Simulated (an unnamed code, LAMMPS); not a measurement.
# Glassy CaAl2Si2O8 (130 atoms): from LDA to hybrid functionals, part 2 of 4

Wanted: a ladder of functionals for glassy CaAl2Si2O8 (130 atoms) at one geometry.

unnamed code; Kohn-Sham DFT, PBE, PAW (set soft_2), plane waves.

The cell: 20 Al, 10 Ca, 80 O and 20 Si. The quench rate of 10 K/ps far exceeds what a furnace or splat quench reaches. The starting topology of bonds comes from the classical model. Sampling is at Γ alone, for a cell whose shortest periodic width is 12 Å.

So far. Step 3 (Plane-wave single point): The r.m.s. force component of 1.2 eV/Å and the pressure of 4.0 GPa set the scale for the differences below.

## 4. Functional HSE06

HSE06 mixes in a quarter of exact exchange at short range, which counters self-interaction, at a higher cost.

This step: Kohn-Sham DFT, HSE06, PAW (set soft_2), plane waves (unnamed code).

Contents of input.yaml:

```yaml
crystal:
  lattice:
    - [11.9487, 0.0, 0.0]
    - [0.0, 11.9487, 0.0]
    - [0.0, 0.0, 11.9487]
  atoms:
    [... the 130 atom lines of step 3 ...]
kpoints:
  mp_grid: { grid: [1, 1, 1] }
hamiltonian:
  xc: hse06
scf:
  occupations: { method: fixed }
output:
  forces: true
  stress: true
  populations: true
  dos:
    method: { smearing: { sigma: 0.08 } }
    de: 0.1
    projected: { site_lists: { Al: [Al], Ca: [Ca], O: [O], Si: [Si] } }
  eigenvalues: true
```

Command:

```bash
$ dft run input.yaml --threads 5 --pin off --max-ram 81920MiB --backend cuda --events-out ev --progress --plain --runs-dir out
```

Output:

```text
Warning: output.stress: scf.convergence.dr2_threshold = 1e-7 eV (the SCF's general default) is looser than the 1.6e-9 eV advised for a printed stress (1e-10 eV for each atom of the cell: 130, of which 16 are counted). What an SCF threshold leaves in a stress goes as its square root, and in the free energy as the threshold itself, and one threshold admits the most on a small cell: [...]
Warning: output.stress: scf.exx.energy_threshold = 1e-6 eV is looser than the 1.6e-7 eV advised for a stress under a hybrid functional (1e-8 eV for each atom of the cell: 130, of which 16 are counted). Every SCF of the exchange loop can meet its threshold on dr2 while the loop round them stops early: [...]
[...]
davidson cushion auto → on  (no smearing: the cushion is to keep the highest requested band from converging to the state above it; pin scf.eigensolver.cushion to override)
[...]
GPU FFT provider: cuFFT
GPU libraries: cuBLAS 13.8.2, cuFFT 12.4.0, cuSOLVER 12.3.4
Crystal: 130 atoms, lattice volume = 1705.933 Å³
Basis set: ecut = 420 eV, 33371 PW (Γ), exchange–correlation on 160×160×160 points (8 copies of the dense FFT grid, shifted against one another)
Bands: 490, of which v1, the nominal top of the filled ones, is band 360 counted from 1 (359 counted from 0)
Symmetry: 1 space group operations
[...]
k-points: 1
[...]
GPU buffer pool allocated for 512000 grid points (all kernels)
[...]
SCF iter   1: F=—  HF=-87193.021735 eV  |F-HF|=—  |Δ(HF+E_count)|=         —  Δρ=1.99e-3  dr2=8.52e-2  ethr=1.77e-3  ⟨swp⟩=10.0  Hψ=3668  notcnv=0  reapply=1
[...]
SCF iter   4: F=-87193.042019 eV  HF=-87193.041880 eV  |F-HF|=1.39e-4  |Δ(HF+E_count)|=   4.17e-3  Δρ=2.55e-4  dr2=7.83e-4  ethr=4.02e-7  ⟨swp⟩=4.0  Hψ=1475  notcnv=0
SCF 1 stopped early in 4 iterations: F = -87193.042019 eV  dr2 = 7.83e-4
[...]
GPU FFT provider: cuFFT
GPU libraries: cuBLAS 13.8.2, cuFFT 12.4.0, cuSOLVER 12.3.4
[...]
GPU buffer pool allocated for 512000 grid points (all kernels)
[...]
Exchange kernel: α = 0.2500, screened, ω = 0.2079 Å⁻¹, Wigner–Seitz truncation, v(0) = 977.9106 eV·Å³, q-mesh 1×1×1, nearest image of the exchange supercell L = 11.95 Å, pair-density grid 60×60×60, without the augmentation charges, whose exchange is taken in its separable form (sized by the pseudopotential files, [...]
Frozen-core exchange: fock
SCF iter   1: F=—  HF=-87211.992876 eV  |F-HF|=—  |Δ(HF+E_count)|=         —  Δρ=6.93e-3  dr2=8.64e-1  ethr=1.09e-6  ⟨swp⟩=11.0  Hψ=3476  notcnv=0  reapply=1
[...]
iter 7 solved again at ethr=1.08e-9 eV; its pass at ethr=5.76e-8 eV (dr2=7.81e-6 eV) is discarded
SCF iter   7: F=-87211.911922 eV  HF=-87211.911926 eV  |F-HF|=3.38e-6  |Δ(HF+E_count)|=   1.20e-4  Δρ=2.89e-5  dr2=1.10e-5  ethr=1.08e-9  ⟨swp⟩=4.0  Hψ=2534  notcnv=0
SCF 2 stopped early in 7 iterations: F = -87211.911922 eV  dr2 = 1.10e-5
  Residual-converged pass: ⟨swp⟩=3.0  Hψ=1300  notcnv=0  max |occ|·‖R‖ = 4.0e-6 eV (tolerance 6.7e-6 eV)  dr2=1.11e-5  dr2_onsite=7.47e-7  max |Δocc| = 0.0e0
[...]
hybrid outer 1: dexx = +2.664e-1 eV, tail = 2.34e-4 eV
GPU FFT provider: cuFFT
GPU libraries: cuBLAS 13.8.2, cuFFT 12.4.0, cuSOLVER 12.3.4
GPU buffer pool allocated for 512000 grid points (all kernels)
[...]
Frozen-core exchange: fock
SCF iter   1: F=—  HF=-87211.909051 eV  |F-HF|=—  |Δ(HF+E_count)|=         —  Δρ=2.58e-5  dr2=6.81e-6  ethr=1.62e-7  ⟨swp⟩=7.0  Hψ=1391  notcnv=0
[...]
SCF iter   4: F=-87211.909053 eV  HF=-87211.909053 eV  |F-HF|=1.11e-9  |Δ(HF+E_count)|=   1.41e-9  Δρ=1.22e-6  dr2=9.85e-9  ethr=4.36e-11  ⟨swp⟩=3.0  Hψ=1386  notcnv=0
SCF 3 converged in 4 iterations: F = -87211.909053 eV  dr2 = 9.85e-9
[...]
hybrid outer 2: dexx = +2.335e-6 eV, tail = 4.96e-8 eV, Δε = 2.57e-3 eV (about 3.97e-5 eV left of the loop's levels), ΔF = 2.72e-3 eV/Å (tail 1.78e-4)
the search or the solves at the SCF's close seem to have found levels that the self-consistency loop had missed (the run counts 1). By its estimate they hold under 1e-12 electrons; where the run keeps them, the occupations were computed again with them
hybrid SCF converged: 2 outer / 11 inner (+4 warm-up), last move |dexx| = 2.34e-6 eV, tail = 4.96e-8 eV
Stability not checked: this state was not tested for a lower state beside it, because the functional holds exact exchange (a hybrid, or Hartree-Fock), whose exchange loop this test does not read (fock_operator; see scf.lower_state_search)
Free energy (F): -87211.909053 eV
Frozen-core exchange: fock
[...]
Internal energy: -87211.909053 eV  (E = F + TS)
E sigma→0 (E₀):  -87211.909053 eV
Fermi energy:    3.359938 eV
[...]
Σ components = -87211.909053   (vs F -87211.909053, Δ=-1.46e-11)
--- Forces (eV/Å), atoms counted from 1 ---
  atom   1  Al    -1.49214084     0.17537520     0.40888800
  atom   2  Al     0.01685144     0.67454162     0.00286024
  atom   3  Al     2.71735930    -2.58411413    -3.44580843
  atom   4  Al    -0.82997324    -0.16518870     0.27619643
[...]
atom 130  Si    -0.25029021    -1.13268326    -1.61874986
  max |Σ_I F_I| component: 3.37e-4 eV/Å
--- Stress (GPa, compression-positive) ---
       -0.554319       0.359973       0.216320
        0.359982      -0.830361       0.204281
        0.216320       0.204275      -0.013502
  P = ⅓ Tr σ = -0.4661 GPa (-4.661 kbar)
--- Band table (eV) ---
[...]
--- Löwdin populations: 130 sites ---
  site symbol       q [e]
     0     Al      1.5976
     1     Al      1.6009
     2     Al      1.6540
[...]
129     Si      2.1818
  spilling = 0.011808 (of n_electrons = 720.000000)
```

Run time: 53 s. Hardware: 1 × NVIDIA H100 80GB HBM3 with 5 threads of AMD EPYC 7R13 (Zen 3), shared host; peak memory 5.4 GiB; 3 min of CPU time.

That memory is the host's; the program planned up to 5.8 GiB on the GPU.

The program notes that the exchange threshold is loose for the stress and the SCF threshold is loose for the stress.

Forces differ from the reference by 158 meV/Å r.m.s., 13 % of their size; the pressure by -4.5 GPa and the gap by +1.6 eV.

Read from the output:

* free energy: -87211.9091 eV
* free energy per atom: -670.8608 eV/atom
* SCF cycles: 15
* pressure: -0.4661 GPa
* r.m.s. force component: 1.158 eV/Å
* longest force: 5.093 eV/Å
* Fermi energy: 3.36 eV
* gap (highest filled to lowest empty level): 4.921 eV
* spilling of the projection: 0.01181

Length of the force by element and coordination:

| element | coordination | atoms | mean length of the force (eV/Å) | spread | least | most |
| --- | --- | --- | --- | --- | --- | --- |
| Al | all | 20 | 1.70 | 0.927 | 0.675 | 5.09 |
| Al | 4 | 17 | 1.72 | 1.00 | 0.675 | 5.09 |
| Al | 5 | 3 | 1.59 | 0.028 | 1.56 | 1.62 |
| Ca | all | 10 | 0.962 | 0.401 | 0.591 | 1.96 |
| Ca | 4 | 3 | 0.710 | 0.0992 | 0.591 | 0.834 |
| Ca | 5 | 7 | 1.07 | 0.431 | 0.662 | 1.96 |
| O | all | 80 | 1.58 | 0.983 | 0.170 | 5.08 |
| O | 2 | 34 | 1.43 | 0.841 | 0.363 | 3.83 |
| O | 3 | 42 | 1.68 | 1.10 | 0.170 | 5.08 |
| O | 4 | 4 | 1.85 | 0.400 | 1.16 | 2.13 |
| Si | all | 20 | 2.62 | 1.03 | 0.322 | 4.39 |

Löwdin charges by element and coordination (they lack the spilled electrons, 0.065 e an atom on average):

| element | coordination | atoms | mean charge (e) | spread | least | most |
| --- | --- | --- | --- | --- | --- | --- |
| Al | all | 20 | 1.37 | 0.042 | 1.23 | 1.44 |
| Al | 4 | 17 | 1.37 | 0.0442 | 1.23 | 1.44 |
| Al | 5 | 3 | 1.38 | 0.0248 | 1.34 | 1.40 |
| Ca | all | 10 | 1.81 | 0.0123 | 1.79 | 1.83 |
| Ca | 4 | 3 | 1.81 | 0.0134 | 1.80 | 1.83 |
| Ca | 5 | 7 | 1.81 | 0.0115 | 1.79 | 1.82 |
| O | all | 80 | -0.907 | 0.0728 | -1.15 | -0.802 |
| O | 2 | 34 | -0.871 | 0.0478 | -1.04 | -0.802 |
| O | 3 | 42 | -0.927 | 0.0648 | -1.07 | -0.806 |
| O | 4 | 4 | -1.01 | 0.131 | -1.15 | -0.838 |
| Si | all | 20 | 1.78 | 0.0431 | 1.66 | 1.83 |

Density of states as counts of states in windows of 1 eV (from the Fermi level), total and the larger projections:

| from (eV) | to (eV) | total | O p |
| --- | --- | --- | --- |
| -14 | -11 | 0.0 | 0.0 |
| -11 | -10 | 3.7 | 2.5 |
| -10 | -9 | 10.3 | 7.2 |
| -9 | -8 | 9.0 | 6.4 |
| -8 | -7 | 21.4 | 15.8 |
| -7 | -6 | 36.8 | 28.4 |
| -6 | -5 | 44.6 | 35.5 |
| -5 | -4 | 64.0 | 53.5 |
| -4 | -3 | 81.0 | 72.5 |
| -3 | -2 | 86.2 | 80.4 |
| -2 | -1 | 86.6 | 82.6 |
| -1 | 0 | 34.8 | 33.4 |
| 0 | 1 | 1.7 | 1.6 |
| 1 | 4 | 0.0 | 0.0 |
| 4 | 5 | 1.6 | 0.0 |

The curve was stored every 0.10 eV, coarse against its broadening of 0.08 eV, so these counts are rough.

With fixed occupations the program's Fermi level is the highest filled level; weight inside the gap is the broadening of levels at its edges.

Between -26 and -14 eV lie 220 more states.

The levels nearest the highest filled one (over half full), pooled over k-points and spins:

| level less the highest filled one (eV) | occupation |
| --- | --- |
| -0.469 | 2 |
| -0.385 | 2 |
| -0.362 | 2 |
| -0.131 | 2 |
| -0.0957 | 2 |
| 0 | 2 |
| 4.92 | 0 |
| 5.73 | 0 |
| 6.01 | 0 |
| 6.22 | 0 |
| 6.29 | 0 |
| 6.46 | 0 |

## 5. Functional r2SCAN (500 eV)

The meta-GGA r2SCAN uses the kinetic energy density as well as the density and its gradient. Besides, the cutoff goes from 420 to 500 eV.

This step: Kohn-Sham DFT, r2SCAN, PAW (set soft_2), plane waves (unnamed code).

Changes to input.yaml since step 4:

```diff
@@ -10,3 +10,3 @@
 hamiltonian:
-  xc: hse06
+  xc: r2scan
 scf:
```

Output:

```text
[...]
GPU FFT provider: cuFFT
GPU libraries: cuBLAS 13.8.2, cuFFT 12.4.0, cuSOLVER 12.3.4
Crystal: 130 atoms, lattice volume = 1705.933 Å³
Basis set: ecut = 500 eV, 43387 PW (Γ), exchange–correlation on 360×360×360 points (64 copies of the dense FFT grid, shifted against one another)
Bands: 490, of which v1, the nominal top of the filled ones, is band 360 counted from 1 (359 counted from 0)
Symmetry: 1 space group operations
[...]
k-points: 1
[...]
GPU buffer pool allocated for 729000 grid points (all kernels)
[...]
SCF iter   1: F=—  HF=-87476.050755 eV  |F-HF|=—  |Δ(HF+E_count)|=         —  Δρ=7.75e-3  dr2=1.12e0  dr2_τ=9.21e0  ethr=1.77e-3  ⟨swp⟩=6.0  Hψ=1870  notcnv=0  defer=128
[...]
SCF iter   8: F=—  HF=-87479.889680 eV  |F-HF|=—  |Δ(HF+E_count)|=   1.63e-6  Δρ=6.07e-6  dr2=7.25e-7  dr2_τ=5.90e-8  ethr=5.88e-10  ⟨swp⟩=2.0  Hψ=713  notcnv=0  defer=128
SCF iter   9: F=-87479.889680 eV  HF=-87479.889680 eV  |F-HF|=1.65e-8  |Δ(HF+E_count)|=   1.64e-7  Δρ=2.54e-6  dr2=9.63e-8  dr2_τ=1.29e-8  ethr=1.39e-11  ⟨swp⟩=20.0  Hψ=3999  notcnv=0
SCF 1 converged in 9 iterations: F = -87479.889680 eV  dr2 = 9.63e-8
[...]
SCF converged after 9 iterations
Free energy (F): -87479.889680 eV
[...]
Internal energy: -87479.889680 eV  (E = F + TS)
E sigma→0 (E₀):  -87479.889680 eV
Fermi energy:    4.187825 eV
[...]
Σ components = -87479.889680   (vs F -87479.889680, Δ=0.00e0)
--- Forces (eV/Å), atoms counted from 1 ---
  atom   1  Al    -1.53488803     0.14592999     0.40743401
  atom   2  Al     0.01530748     0.64252917     0.00418947
  atom   3  Al     2.76009596    -2.54467657    -3.46088191
  atom   4  Al    -0.75806631    -0.16661721     0.26700384
[...]
atom 130  Si    -0.25614601    -1.14392175    -1.60136663
  max |Σ_I F_I| component: 4.47e-4 eV/Å
--- Stress (GPa, compression-positive) ---
       -0.543659       0.394060       0.228670
        0.394053      -0.893655       0.193708
        0.228703       0.193682      -0.098212
  P = ⅓ Tr σ = -0.5118 GPa (-5.118 kbar)
--- Band table (eV) ---
[...]
--- Löwdin populations: 130 sites ---
  site symbol       q [e]
     0     Al      1.5969
     1     Al      1.6044
     2     Al      1.6570
[...]
129     Si      2.1767
  spilling = 0.011897 (of n_electrons = 720.000000)
```

The job ended after 3.6 s (1 × NVIDIA H100 80GB HBM3 with 5 threads; peak memory 1.5 GiB; 6.2 s of CPU time).

That memory is the host's; the program planned up to 5.9 GiB on the GPU.

Forces differ from the reference by 127 meV/Å r.m.s., 11 % of their size; the pressure by -4.5 GPa and the gap by +0.54 eV.

## 6. Functional LDA

LDA has no gradient correction and tends to overbind.

This step: Kohn-Sham DFT, LDA, PAW (set soft_2), plane waves (unnamed code).

Changes to input.yaml since step 5:

```diff
@@ -10,3 +10,3 @@
 hamiltonian:
-  xc: r2scan
+  xc: lda
 scf:
```

Output:

```text
[...]
GPU FFT provider: cuFFT
GPU libraries: cuBLAS 13.8.2, cuFFT 12.4.0, cuSOLVER 12.3.4
Crystal: 130 atoms, lattice volume = 1705.933 Å³
Basis set: ecut = 420 eV, 33371 PW (Γ)
Bands: 490, of which v1, the nominal top of the filled ones, is band 360 counted from 1 (359 counted from 0)
Symmetry: 1 space group operations
[...]
k-points: 1
[...]
GPU buffer pool allocated for 512000 grid points (all kernels)
[...]
SCF iter   1: F=—  HF=-84749.788039 eV  |F-HF|=—  |Δ(HF+E_count)|=         —  Δρ=1.39e-2  dr2=3.10e0  ethr=1.77e-3  ⟨swp⟩=7.0  Hψ=2100  notcnv=0  defer=128
[...]
SCF iter   9: F=—  HF=-84748.903750 eV  |F-HF|=—  |Δ(HF+E_count)|=   3.53e-7  Δρ=5.25e-6  dr2=4.50e-7  ethr=2.12e-10  ⟨swp⟩=2.0  Hψ=689  notcnv=0  defer=127
SCF iter  10: F=-84748.903750 eV  HF=-84748.903750 eV  |F-HF|=8.89e-9  |Δ(HF+E_count)|=   2.31e-8  Δρ=1.14e-6  dr2=3.65e-8  ethr=1.39e-11  ⟨swp⟩=18.0  Hψ=3770  notcnv=0
SCF 1 converged in 10 iterations: F = -84748.903750 eV  dr2 = 3.65e-8
[...]
SCF converged after 10 iterations
Free energy (F): -84748.903750 eV
[...]
Internal energy: -84748.903750 eV  (E = F + TS)
E sigma→0 (E₀):  -84748.903750 eV
Fermi energy:    4.175353 eV
[...]
Σ components = -84748.903750   (vs F -84748.903750, Δ=0.00e0)
--- Forces (eV/Å), atoms counted from 1 ---
  atom   1  Al    -1.39714138     0.12158180     0.39227131
  atom   2  Al     0.00919667     0.64011139    -0.01222076
  atom   3  Al     2.67106599    -2.41906351    -3.29013707
  atom   4  Al    -0.72210091    -0.16834729     0.23612871
[...]
atom 130  Si    -0.22895063    -1.14105095    -1.56148999
  max |Σ_I F_I| component: 4.81e-4 eV/Å
--- Stress (GPa, compression-positive) ---
       -3.429791       0.322292       0.215716
        0.322292      -3.737876       0.199161
        0.215716       0.199161      -2.847353
  P = ⅓ Tr σ = -3.3383 GPa (-33.383 kbar)
--- Band table (eV) ---
[...]
--- Löwdin populations: 130 sites ---
  site symbol       q [e]
     0     Al      1.7000
     1     Al      1.7072
     2     Al      1.7558
[...]
129     Si      2.2857
  spilling = 0.012378 (of n_electrons = 720.000000)
```

Run time: 2.2 s. Hardware: 1 × NVIDIA H100 80GB HBM3 with 5 threads; peak memory 1.2 GiB; 3.6 s of CPU time.

That memory is the host's; the program planned up to 5 GiB on the GPU.

Forces differ from the reference by 143 meV/Å r.m.s., 12 % of their size; the pressure by -7.4 GPa and the gap by -0.18 eV.

## 7. Functional PBE0

PBE0 mixes in a quarter of exact exchange at all ranges.

This step: Kohn-Sham DFT, PBE0, PAW (set soft_2), plane waves (unnamed code).

Changes to input.yaml since step 6:

```diff
@@ -10,3 +10,3 @@
 hamiltonian:
-  xc: lda
+  xc: pbe0
 scf:
```

Output:

```text
[...]
GPU FFT provider: cuFFT
GPU libraries: cuBLAS 13.8.2, cuFFT 12.4.0, cuSOLVER 12.3.4
Crystal: 130 atoms, lattice volume = 1705.933 Å³
Basis set: ecut = 420 eV, 33371 PW (Γ), exchange–correlation on 160×160×160 points (8 copies of the dense FFT grid, shifted against one another)
Bands: 490, of which v1, the nominal top of the filled ones, is band 360 counted from 1 (359 counted from 0)
Symmetry: 1 space group operations
[...]
k-points: 1
[...]
GPU buffer pool allocated for 512000 grid points (all kernels)
[...]
SCF iter   1: F=—  HF=-87193.079041 eV  |F-HF|=—  |Δ(HF+E_count)|=         —  Δρ=1.99e-3  dr2=8.53e-2  ethr=1.77e-3  ⟨swp⟩=10.0  Hψ=3668  notcnv=0  reapply=1
[...]
SCF iter   4: F=-87193.099330 eV  HF=-87193.099191 eV  |F-HF|=1.39e-4  |Δ(HF+E_count)|=   4.18e-3  Δρ=2.55e-4  dr2=7.84e-4  ethr=4.03e-7  ⟨swp⟩=4.0  Hψ=1475  notcnv=0
SCF 1 stopped early in 4 iterations: F = -87193.099330 eV  dr2 = 7.84e-4
[...]
GPU FFT provider: cuFFT
GPU libraries: cuBLAS 13.8.2, cuFFT 12.4.0, cuSOLVER 12.3.4
[...]
GPU buffer pool allocated for 512000 grid points (all kernels)
[...]
Exchange kernel: α = 0.2500, full range, Wigner–Seitz truncation, v(0) = 4893.1011 eV·Å³, q-mesh 1×1×1, nearest image of the exchange supercell L = 11.95 Å, pair-density grid 60×60×60, without the augmentation charges, whose exchange is taken in its separable form (sized by the pseudopotential files, [...]
Frozen-core exchange: fock
SCF iter   1: F=—  HF=-87228.290825 eV  |F-HF|=—  |Δ(HF+E_count)|=         —  Δρ=6.58e-3  dr2=7.87e-1  ethr=1.09e-6  ⟨swp⟩=10.0  Hψ=3556  notcnv=0  reapply=1
[...]
SCF iter   6: F=—  HF=-87228.321498 eV  |F-HF|=—  |Δ(HF+E_count)|=   7.18e-4  Δρ=1.17e-4  dr2=2.10e-4  ethr=2.77e-8  ⟨swp⟩=3.0  Hψ=2496  notcnv=0
SCF iter   7: F=-87228.321432 eV  HF=-87228.321439 eV  |F-HF|=6.14e-6  |Δ(HF+E_count)|=   5.92e-5  Δρ=3.32e-5  dr2=2.20e-5  ethr=2.77e-8  ⟨swp⟩=4.0  Hψ=1299  notcnv=0
SCF 2 stopped early in 7 iterations: F = -87228.321432 eV  dr2 = 2.20e-5
[...]
hybrid outer 1: dexx = +3.551e-1 eV, tail = 2.85e-4 eV
GPU FFT provider: cuFFT
GPU libraries: cuBLAS 13.8.2, cuFFT 12.4.0, cuSOLVER 12.3.4
GPU buffer pool allocated for 512000 grid points (all kernels)
[...]
Frozen-core exchange: fock
SCF iter   1: F=—  HF=-87228.319054 eV  |F-HF|=—  |Δ(HF+E_count)|=         —  Δρ=3.26e-5  dr2=1.34e-5  ethr=1.98e-7  ⟨swp⟩=7.0  Hψ=1343  notcnv=0
[...]
SCF iter   5: F=—  HF=-87228.319057 eV  |F-HF|=—  |Δ(HF+E_count)|=   1.12e-7  Δρ=1.33e-6  dr2=2.12e-8  ethr=8.27e-12 (applied; sched 3.09e-12)  ⟨swp⟩=12.0  Hψ=1762  notcnv=0
SCF iter   6: F=-87228.319057 eV  HF=-87228.319057 eV  |F-HF|=8.44e-10  |Δ(HF+E_count)|=   5.18e-9  Δρ=3.00e-7  dr2=1.31e-9  ethr=9.70e-12 (applied; sched 2.83e-12)  ⟨swp⟩=3.0  Hψ=1095  notcnv=0
SCF 3 converged in 6 iterations: F = -87228.319057 eV  dr2 = 1.31e-9
[...]
Free energy (F): -87228.319057 eV
Frozen-core exchange: fock
[...]
Internal energy: -87228.319057 eV  (E = F + TS)
E sigma→0 (E₀):  -87228.319057 eV
Fermi energy:    2.951516 eV
[...]
Σ components = -87228.319057   (vs F -87228.319057, Δ=1.46e-11)
--- Forces (eV/Å), atoms counted from 1 ---
  atom   1  Al    -1.49094285     0.16821933     0.40610325
  atom   2  Al     0.01626755     0.67394790     0.00143775
  atom   3  Al     2.71208429    -2.57899764    -3.43977168
  atom   4  Al    -0.83095775    -0.16349816     0.27550647
[...]
atom 130  Si    -0.25192865    -1.13065696    -1.61570673
  max |Σ_I F_I| component: 1.38e-4 eV/Å
--- Stress (GPa, compression-positive) ---
       -0.652143       0.358837       0.217800
        0.358853      -0.929581       0.203647
        0.217802       0.203637      -0.116074
  P = ⅓ Tr σ = -0.5659 GPa (-5.659 kbar)
--- Band table (eV) ---
[...]
--- Löwdin populations: 130 sites ---
  site symbol       q [e]
     0     Al      1.5980
     1     Al      1.6017
     2     Al      1.6547
[...]
129     Si      2.1818
  spilling = 0.011793 (of n_electrons = 720.000000)
```

It took 53 s on 1 × NVIDIA H100 80GB HBM3 with 5 threads; peak memory 5.4 GiB.

That memory is the host's; the program planned up to 5.8 GiB on the GPU.

Forces differ from the reference by 160 meV/Å r.m.s., 13 % of their size; the pressure by -4.6 GPa and the gap by +2.4 eV.

[end of part 2 of 4]

[Logs are printed without paths, hosts, clocks, repeated set-up lines and the standing remarks that a program may print on its own settings, such as how far it seeks lower states.]

[Hosts, paths, dates, database ids (printed as entryN), source tags and the programs' standing remarks are cut or masked in the printed files.]
